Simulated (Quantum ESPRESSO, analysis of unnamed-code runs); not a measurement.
# Vibrations at C_Si in Si (Fd-3m) from displaced atoms (Quantum ESPRESSO)

Aim: the highest vibrational modes at C_Si in Si (Fd-3m), charge 0, from forces under small displacements. Model: a cell of 64 host atoms with 1 Si taken out and 1 C put in.

Calculated with Quantum ESPRESSO 7.5; Quantum ESPRESSO plane-wave DFT, PBE, GBRV 1.5 PBE potentials; relaxation and finite-displacement force constants of a defect supercell.

### Step 1. The starting structure

The cell holds 64 atoms: 63 Si and 1 C. Its edges and angles: a = 10.936 Å, b = 10.936 Å, c = 10.936 Å, α = 90.0°, β = 90.0°, γ = 90.0°. It derives from Si. Nearest the centre at fractional (0.500, 0.500, 0.500): C57 at 0.04 Å, Si16 at 2.35 Å, Si23 at 2.36 Å, Si38 at 2.38 Å, Si61 at 2.40 Å, Si59 at 3.84 Å, Si50 at 3.84 Å, Si27 at 3.85 Å.

The host's cell was relaxed beforehand at this level; the supercell's shortest repeat is 10.9 Å, and it is sampled at the zone centre.

### Step 2. Relaxation

Harmonic modes want a structure without forces; the start is slightly displaced and has no symmetry.

Input file pw.in:

```
&CONTROL
  calculation = 'relax'
  prefix = 'pwscf'
  outdir = './tmp'
  pseudo_dir = './pseudo'
  tprnfor = .true.
  disk_io = 'low'
  nstep = 90
  forc_conv_thr = 0.00047
  etot_conv_thr = 0.0001
/
&SYSTEM
  ibrav = 0
  nat = 64
  ntyp = 2
  ecutwfc = 45
  ecutrho = 360
  nbnd = 136
  occupations = 'smearing'
  smearing = 'fd'
  degauss = 0.00073499
  nosym = .true.
/
&ELECTRONS
  conv_thr = 6d-08
  electron_maxstep = 100
  mixing_beta = 0.5
/
&IONS
  ion_dynamics = 'bfgs'
/
ATOMIC_SPECIES
Si    28.0850 si_pbe_v1.uspp.F.UPF
C     12.0110 c_pbe_v1.2.uspp.F.UPF
CELL_PARAMETERS angstrom
  10.9364689377    0.0000000000    0.0000000000
   0.0000000000   10.9364689377    0.0000000000
   0.0000000000    0.0000000000   10.9364689377
ATOMIC_POSITIONS crystal
Si    -0.0010998954   -0.0018164350   -0.0003406423
Si     0.0005766650    0.2515581536    0.2501504687
Si     0.2492420122   -0.0010763717    0.2510269482
Si     0.2522421995    0.2503741182   -0.0016915816
Si     0.1236856838    0.1271945188    0.1252782650
Si     0.1226242768    0.3748852058    0.3734045683
Si     0.3741368950    0.1243306718    0.3740216494
Si     0.3757589906    0.3749134739    0.1241915609
Si     0.0005618420    0.0011381946    0.4977464984
Si    -0.0003521202    0.2486548482    0.7497625076
Si     0.2482314876    0.0000283781    0.7499480375
Si     0.2495825832    0.2485627082    0.4994566020
Si     0.1235031793    0.1231412528    0.6253083066
Si     0.1234784624    0.3766051288    0.8759828414
Si     0.3722598788    0.1253732405    0.8734889319
Si     0.3750453399    0.3750598438    0.6222727535
Si    -0.0003201525    0.4996491692    0.0013194394
Si    -0.0016204227    0.7510122672    0.2484926953
Si     0.2495456154    0.4988472424    0.2519870188
Si     0.2507793371    0.7533352618    0.0008804255
Si     0.1261589564    0.6261530452    0.1241679972
Si     0.1249039519    0.8768521365    0.3744561077
Si     0.3752589495    0.6249708908    0.3758355757
Si     0.3744995065    0.8747910269    0.1253324402
Si     0.0001413022    0.4988136398    0.5012286183
Si    -0.0017809421    0.7483526005    0.7482409883
Si     0.2513262584    0.4995054048    0.7486681674
Si     0.2484418809    0.7505776057    0.4985532250
Si     0.1232552711    0.6258421270    0.6233586461
Si     0.1245577574    0.8749907262    0.8743891968
Si     0.3749258070    0.6268362053    0.8742910498
Si     0.3732727874    0.8724807970    0.6247191514
Si     0.4995168591    0.0003635875   -0.0006367383
Si     0.4993435197    0.2490106737    0.2492871194
Si     0.7502197602   -0.0005216758    0.2501377618
Si     0.7526075883    0.2506571383   -0.0021616984
Si     0.6273776361    0.1254770420    0.1237087972
Si     0.6262440701    0.3750242157    0.3741561922
Si     0.8741311059    0.1236374508    0.3750659980
Si     0.8764659439    0.3745541722    0.1255771846
Si     0.5025725571   -0.0016658813    0.5003532068
Si     0.4995797040    0.2485471690    0.7485929912
Si     0.7499790355    0.0005950688    0.7492708938
Si     0.7500745998    0.2509905510    0.5004067509
Si     0.6261914314    0.1256328308    0.6256693280
Si     0.6275053343    0.3758547163    0.8751775772
Si     0.8759737290    0.1237393687    0.8745368183
Si     0.8760879483    0.3758651605    0.6271236677
Si     0.5000143644    0.4979943328    0.0026707618
Si     0.5014989657    0.7485478803    0.2518870218
Si     0.7500444423    0.4975120917    0.2494234603
Si     0.7493020089    0.7521819403   -0.0010863680
Si     0.6246521491    0.6246204065    0.1244802169
Si     0.6237462945    0.8753004904    0.3764768999
Si     0.8758558215    0.6237278813    0.3734229612
Si     0.8751631791    0.8740308844    0.1241356913
C      0.4976962017    0.5026752121    0.5012571962
Si     0.4986642297    0.7512456629    0.7518412988
Si     0.7467225893    0.4992470905    0.7494678723
Si     0.7508891185    0.7498334031    0.4996839501
Si     0.6249199403    0.6275419435    0.6279625382
Si     0.6242801702    0.8737296028    0.8786929924
Si     0.8736562235    0.6242135460    0.8750501737
Si     0.8756628002    0.8764113818    0.6255362479
K_POINTS gamma
```

Launch:

```sh
> OMP_NUM_THREADS=1 mpirun -n 4 pw.x -in pw.in > pw.out
```

The program printed:

```text
[shortened: banners, details of potentials and solvers, and blank lines are left out]
     gamma-point specific algorithms are used
     bravais-lattice index     =            0
     lattice parameter (alat)  =      20.6669  a.u.
     unit-cell volume          =    8827.3017 (a.u.)^3
     number of atoms/cell      =           64
     number of atomic types    =            2
     number of electrons       =       256.00
     number of Kohn-Sham states=          136
     kinetic-energy cutoff     =      45.0000  Ry
     charge density cutoff     =     360.0000  Ry
     scf convergence threshold =      6.0E-08
     mixing beta               =       0.5000
     number of iterations used =            8  plain     mixing
     energy convergence thresh.=      1.0E-04
     force convergence thresh. =      4.7E-04
     Exchange-correlation= SLA  PW   PBE  PBE
                           (   1   4   3   4   0   0   0)
     nstep                     =           90
     crystal axes: (cart. coord. in units of alat)
               a(1) = (   1.000000   0.000000   0.000000 )
               a(2) = (   0.000000   1.000000   0.000000 )
               a(3) = (   0.000000   0.000000   1.000000 )
     PseudoPot. # 1 for Si read from file:
     si_pbe_v1.uspp.F.UPF
     Pseudo is Ultrasoft + core correction, Zval =  4.0
[...]
PseudoPot. # 2 for C  read from file:
     c_pbe_v1.2.uspp.F.UPF
     Pseudo is Ultrasoft + core correction, Zval =  4.0
     atomic species   valence    mass     pseudopotential
     Si                4.00    28.08500     Si( 1.00)
     C                 4.00    12.01100     C ( 1.00)
     No symmetry found
     site n.     atom                  positions (alat units)
         1        Si     tau(   1) = (  -0.0010999  -0.0018164  -0.0003406  )
         2        Si     tau(   2) = (   0.0005767   0.2515582   0.2501505  )
         3        Si     tau(   3) = (   0.2492420  -0.0010764   0.2510269  )
         4        Si     tau(   4) = (   0.2522422   0.2503741  -0.0016916  )
[...]
number of k points=     1  Fermi-Dirac smearing, width (Ry)=  0.0007
                       cart. coord. in units 2pi/alat
        k(    1) = (   0.0000000   0.0000000   0.0000000), wk =   2.0000000
     Dense  grid:   509179 G-vectors     FFT dimensions: ( 125, 125, 125)
     Smooth grid:   180047 G-vectors     FFT dimensions: (  90,  90,  90)
     starting charge     255.9577, renormalised to     256.0000
     Self-consistent Calculation
     iteration #  1     ecut=    45.00 Ry     beta= 0.50
     total energy              =    -615.21402296 Ry
     estimated scf accuracy    <       2.14060577 Ry
     iteration #  2     ecut=    45.00 Ry     beta= 0.50
     total energy              =    -615.13535754 Ry
     estimated scf accuracy    <       0.84353768 Ry
     iteration #  3     ecut=    45.00 Ry     beta= 0.50
     total energy              =    -615.20357444 Ry
     estimated scf accuracy    <       0.80972445 Ry
[...]
estimated scf accuracy    <       0.00000152 Ry
[... 124 further cycles ...]
     iteration #  5     ecut=    45.00 Ry     beta= 0.50
     total energy              =    -615.48221826 Ry
     estimated scf accuracy    <          8.9E-09 Ry
     iteration #  6     ecut=    45.00 Ry     beta= 0.50
     total energy              =    -615.48221827 Ry
     estimated scf accuracy    <          7.6E-10 Ry
     iteration #  7     ecut=    45.00 Ry     beta= 0.50
     End of self-consistent calculation
          k = 0.0000 0.0000 0.0000 ( 22513 PWs)   bands (ev):
    -6.6498  -5.6375  -4.7493  -4.7493  -4.7491  -4.7183  -4.7181  -4.4377
    -3.8716  -3.8714  -3.8713  -3.7843  -3.7843  -3.7841  -3.7779  -3.7777
    -3.7775  -3.7710  -3.7707  -3.5854  -3.5292  -3.5290  -3.5288  -2.3342
    -1.8093  -1.8091  -1.8090  -1.7420  -1.7420  -1.6871  -1.6466  -1.6463
[...]
the Fermi energy is     6.2297 ev
!    total energy              =    -615.48221827 Ry
     estimated scf accuracy    <          2.7E-10 Ry
     smearing contrib. (-TS)   =      -0.00000000 Ry
     internal energy E=F+TS    =    -615.48221827 Ry
     The total energy is F=E-TS. E is the sum of the following terms:
     one-electron contribution =     149.55924407 Ry
     hartree contribution      =      41.07757862 Ry
     xc contribution           =    -274.16807665 Ry
     ewald contribution        =    -531.95096430 Ry
     convergence has been achieved in   7 iterations
     Forces acting on atoms (cartesian axes, Ry/au):
     atom    1 type  1   force =    -0.00009388    0.00001891   -0.00001444
     atom    2 type  1   force =    -0.00007931   -0.00010586   -0.00005734
     atom    3 type  1   force =    -0.00026670    0.00010206   -0.00026621
     atom    4 type  1   force =    -0.00025461   -0.00017826    0.00020111
[...]
Total force =     0.002230     Total SCF correction =     0.000030
     Energy error            =      1.0E-05 Ry
     Gradient error          =      4.7E-04 Ry/Bohr
     number of scf cycles    =  16
     number of bfgs steps    =  15
     energy             old  =    -615.4822081212 Ry
     energy             new  =    -615.4822182657 Ry
     CASE: energy            _new < energy            _old
     new trust radius        =       0.0016735700 bohr
     new conv_thr            =       0.0000000006 Ry
ATOMIC_POSITIONS (crystal)
Si              -0.0001003461       -0.0002263987       -0.0000451813
Si              -0.0005998242        0.2500379089        0.2499313823
Si               0.2500676974       -0.0004859928        0.2500308798
Si               0.2499713558        0.2502963711       -0.0007137094
[...]
Self-consistent Calculation
     iteration #  1     ecut=    45.00 Ry     beta= 0.50
     total energy              =    -615.48222668 Ry
     estimated scf accuracy    <       0.00000188 Ry
     iteration #  2     ecut=    45.00 Ry     beta= 0.50
     total energy              =    -615.48222678 Ry
     estimated scf accuracy    <       0.00000049 Ry
     iteration #  3     ecut=    45.00 Ry     beta= 0.50
     total energy              =    -615.48222680 Ry
     estimated scf accuracy    <       0.00000052 Ry
[...]
estimated scf accuracy    <       0.00000004 Ry
     iteration #  5     ecut=    45.00 Ry     beta= 0.50
     total energy              =    -615.48222689 Ry
     estimated scf accuracy    <          6.0E-09 Ry
     iteration #  6     ecut=    45.00 Ry     beta= 0.50
     total energy              =    -615.48222689 Ry
     estimated scf accuracy    <          6.3E-10 Ry
     iteration #  7     ecut=    45.00 Ry     beta= 0.50
     End of self-consistent calculation
          k = 0.0000 0.0000 0.0000 ( 22513 PWs)   bands (ev):
    -6.6473  -5.6375  -4.7494  -4.7493  -4.7492  -4.7184  -4.7182  -4.4375
    -3.8716  -3.8714  -3.8712  -3.7844  -3.7842  -3.7841  -3.7782  -3.7781
    -3.7779  -3.7710  -3.7709  -3.5848  -3.5291  -3.5290  -3.5290  -2.3341
    -1.8089  -1.8087  -1.8087  -1.7422  -1.7421  -1.6868  -1.6467  -1.6466
[...]
the Fermi energy is     6.2299 ev
!    total energy              =    -615.48222689 Ry
     estimated scf accuracy    <          2.4E-10 Ry
     smearing contrib. (-TS)   =      -0.00000000 Ry
     internal energy E=F+TS    =    -615.48222689 Ry
     The total energy is F=E-TS. E is the sum of the following terms:
     one-electron contribution =     149.56865558 Ry
     hartree contribution      =      41.07298266 Ry
     xc contribution           =    -274.16804513 Ry
     ewald contribution        =    -531.95582001 Ry
     convergence has been achieved in   7 iterations
     Forces acting on atoms (cartesian axes, Ry/au):
     atom    1 type  1   force =    -0.00004344    0.00010932   -0.00001353
     atom    2 type  1   force =    -0.00012271   -0.00008276    0.00003833
     atom    3 type  1   force =    -0.00009755    0.00008460   -0.00019928
     atom    4 type  1   force =    -0.00017530   -0.00010283    0.00019858
[...]
Total force =     0.002033     Total SCF correction =     0.000030
     Energy error            =      8.6E-06 Ry
     Gradient error          =      3.7E-04 Ry/Bohr
     bfgs converged in  17 scf cycles and  16 bfgs steps
     (criteria: energy <  1.0E-04 Ry, force <  4.7E-04 Ry/Bohr)
     End of BFGS Geometry Optimization
     Final energy             =    -615.4822268913 Ry
Begin final coordinates
ATOMIC_POSITIONS (crystal)
Si              -0.0001003461       -0.0002263987       -0.0000451813
Si              -0.0005998242        0.2500379089        0.2499313823
Si               0.2500676974       -0.0004859928        0.2500308798
Si               0.2499713558        0.2502963711       -0.0007137094
[...]
End final coordinates
   JOB DONE.
```

Run time: 21 min. Hardware: 4 MPI ranks of Arm Neoverse N1, shared host; peak memory 3.6 GiB.

Step by step:

| step | energy less that of the first step (eV) |
| --- | --- |
| 0 | 0.0000 |
| 1 | -0.5470 |
| 2 | -1.0036 |
| 3 | -1.5096 |
| 4 | -1.8999 |
| 5 | -1.9793 |
| 6 | -2.0806 |
| 7 | -2.1138 |
| 8 | -2.1220 |
| 9 | -2.1281 |
| 10 | -2.1301 |
| 11 | -2.1309 |
| 12 | -2.1315 |
| 13 | -2.1318 |
| 14 | -2.1320 |
| 15 | -2.1322 |
| 16 | -2.1323 |

The atoms that moved most (Å):

```csv
atom,dx,dy,dz,length
Si61,-0.193,-0.218,-0.224,0.368
Si38,-0.207,0.193,0.201,0.347
Si23,0.186,-0.191,0.181,0.322
Si16,0.190,0.192,-0.164,0.316
Si58,0.003,-0.076,-0.084,0.113
Si28,0.077,-0.069,0.022,0.105
Si12,0.069,0.078,-0.005,0.104
Si34,-0.002,0.073,0.071,0.102
```

First to last step the energy falls by 2.132 eV; the largest move, 0.37 Å, is that of Si61.

### Step 3. Displaced atoms

Forces at +u and −u give one row of force constants by a central difference; the threshold is tighter, since small differences of forces are read.

5 atoms, the light atom and those nearest to it (Si16, Si23, Si38, C57 and Si61) are moved by ±0.015 Å along x, y and z, one at a time: 30 runs. The first:

Input file pw.in:

```
&CONTROL
  calculation = 'scf'
  prefix = 'pwscf'
  outdir = './tmp'
  pseudo_dir = './pseudo'
  tprnfor = .true.
  disk_io = 'low'
/
&SYSTEM
  ibrav = 0
  nat = 64
  ntyp = 2
  ecutwfc = 45
  ecutrho = 360
  nbnd = 136
  occupations = 'smearing'
  smearing = 'fd'
  degauss = 0.00073499
  nosym = .true.
/
&ELECTRONS
  conv_thr = 1d-09
  electron_maxstep = 100
  mixing_beta = 0.5
  startingpot = 'file'
  startingwfc = 'file'
/
ATOMIC_SPECIES
Si    28.0850 si_pbe_v1.uspp.F.UPF
C     12.0110 c_pbe_v1.2.uspp.F.UPF
CELL_PARAMETERS angstrom
  10.9364689377    0.0000000000    0.0000000000
   0.0000000000   10.9364689377    0.0000000000
   0.0000000000    0.0000000000   10.9364689377
ATOMIC_POSITIONS crystal
Si    -0.0001003461   -0.0002263987   -0.0000451813
Si    -0.0005998242    0.2500379089    0.2499313823
[... 13 atom lines left out ...]
Si     0.3937679127    0.3926016264    0.6073100433
[... 6 atom lines left out ...]
Si     0.3922473734    0.6074976732    0.3924172281
[... 14 atom lines left out ...]
Si     0.6073005062    0.3926321581    0.3925118693
[... 18 atom lines left out ...]
C      0.4998280389    0.5001514317    0.4999275270
[... 1 atom line left out ...]
Si     0.7438086775    0.4991746243    0.7442180227
[... 1 atom line left out ...]
Si     0.6072754328    0.6075814197    0.6074423023
[... 2 atom lines left out ...]
Si     0.8720801610    0.8722225860    0.6245395915
K_POINTS gamma
```

The program printed:

```text
[shortened: banners, details of potentials and solvers, and blank lines are left out]
[banner, memory and clock lines left out]
     gamma-point specific algorithms are used
     bravais-lattice index     =            0
     lattice parameter (alat)  =      20.6669  a.u.
     unit-cell volume          =    8827.3017 (a.u.)^3
     number of atoms/cell      =           64
     number of atomic types    =            2
     number of electrons       =       256.00
     number of Kohn-Sham states=          136
     kinetic-energy cutoff     =      45.0000  Ry
     charge density cutoff     =     360.0000  Ry
     scf convergence threshold =      1.0E-09
     mixing beta               =       0.5000
     number of iterations used =            8  plain     mixing
     Exchange-correlation= SLA  PW   PBE  PBE
                           (   1   4   3   4   0   0   0)
     crystal axes: (cart. coord. in units of alat)
               a(1) = (   1.000000   0.000000   0.000000 )
[...]
The initial density is read from file :
     ./tmp/pwscf.save/charge-density
     Self-consistent Calculation
     iteration #  1     ecut=    45.00 Ry     beta= 0.50
     total energy              =    -615.48100078 Ry
     estimated scf accuracy    <       0.00302326 Ry
     iteration #  2     ecut=    45.00 Ry     beta= 0.50
[...]
total energy              =    -615.48213174 Ry
     estimated scf accuracy    <          4.4E-09 Ry
     iteration # 11     ecut=    45.00 Ry     beta= 0.50
[...]
k = 0.0000 0.0000 0.0000 ( 22513 PWs)   bands (ev):
    -6.6640  -5.6390  -4.7505  -4.7491  -4.7471  -4.7183  -4.7177  -4.4380
[...]
the Fermi energy is     6.2281 ev
!    total energy              =    -615.48213174 Ry
     estimated scf accuracy    <          7.2E-10 Ry
[...]
convergence has been achieved in  11 iterations
     Forces acting on atoms (cartesian axes, Ry/au):
     atom    1 type  1   force =    -0.00005942    0.00014180   -0.00004643
[...]
Total force =     0.008238     Total SCF correction =     0.000052
```

It took 90 s on 4 MPI ranks; peak memory 2.8 GiB; 6 min of CPU time.

Force on C57 when it is itself moved (eV/Å):

```csv
move,Fx,Fy,Fz
−x,0.1761,-0.0024,-0.0011
+x,-0.1786,-0.0026,-0.0012
−y,-0.0011,0.1748,-0.0012
+y,-0.0014,-0.1799,-0.0012
−z,-0.0012,-0.0025,0.1762
+z,-0.0013,-0.0025,-0.1785
```

The 30 runs took 44 min together.

### Step 4. The modes

The force constants among the moved atoms are symmetrised, corrected on the diagonal by the sum over all atoms, weighted by the masses and diagonalised.

Frequencies (cm⁻¹): 248, 248, 248, 329, 329, 329, 350, 351, 351, 359, 359, 373, 558, 558, 558.

The highest, neighbours within 1.3 cm⁻¹ together:

```csv
mode (cm⁻¹),modes,mostly on,share
558,3,C57,0.82
373,1,4 Si atoms,1.00
359,2,4 Si atoms,1.00
351,3,4 Si atoms,1.00
329,3,4 Si atoms,1.00
```

With one mass changed (modes that lie mostly on that atom and can be followed):

```csv
atom,new mass (u),mode (cm⁻¹),with the new mass (cm⁻¹),old over new
C57,13.003,558,541,1.033
C57,13.003,558,540,1.033
C57,13.003,558,540,1.033
```

### Step 5. Results

| Item | Value |
| --- | --- |
| atoms displaced | 5 |
| highest modes | 558 (3 modes), 373, 359 (2 modes), 351 (3 modes) cm⁻¹ |
| highest mode lies on | C57, share 0.82 |

**Reading.** The highest mode lies at 558 cm⁻¹, with a share of 0.82 on C57. In the relaxed cell the nearest neighbours of C57 are Si16 at 2.04 Å, Si61 at 2.04 Å and Si38 at 2.04 Å. A mass of 13.00 u on C57 moves the 558 cm⁻¹ mode to 541 cm⁻¹, a ratio of 1.033 against 1.040 for the atom alone on a fixed wall. The host's spectrum isn't part of this session; modes inside it are discrete here only because the other atoms are held. The runs told in this session's steps took 66 min of wall time together, on 4 MPI ranks. Limits: harmonic modes at zero temperature, one cell at the zone centre, and PBE's own bond lengths, which move frequencies by a few per cent; hydrogen in a bridge or a short hydrogen bond is strongly anharmonic, and modes on the outer displaced atoms depend on the cut.

[Logs are printed without paths, hosts, clocks, repeated set-up lines and the standing remarks that a program may print on its own settings, such as how far it seeks lower states.]

[Hosts, paths, dates, database ids (printed as entryN), source tags and the programs' standing remarks are cut or masked in the printed files.]
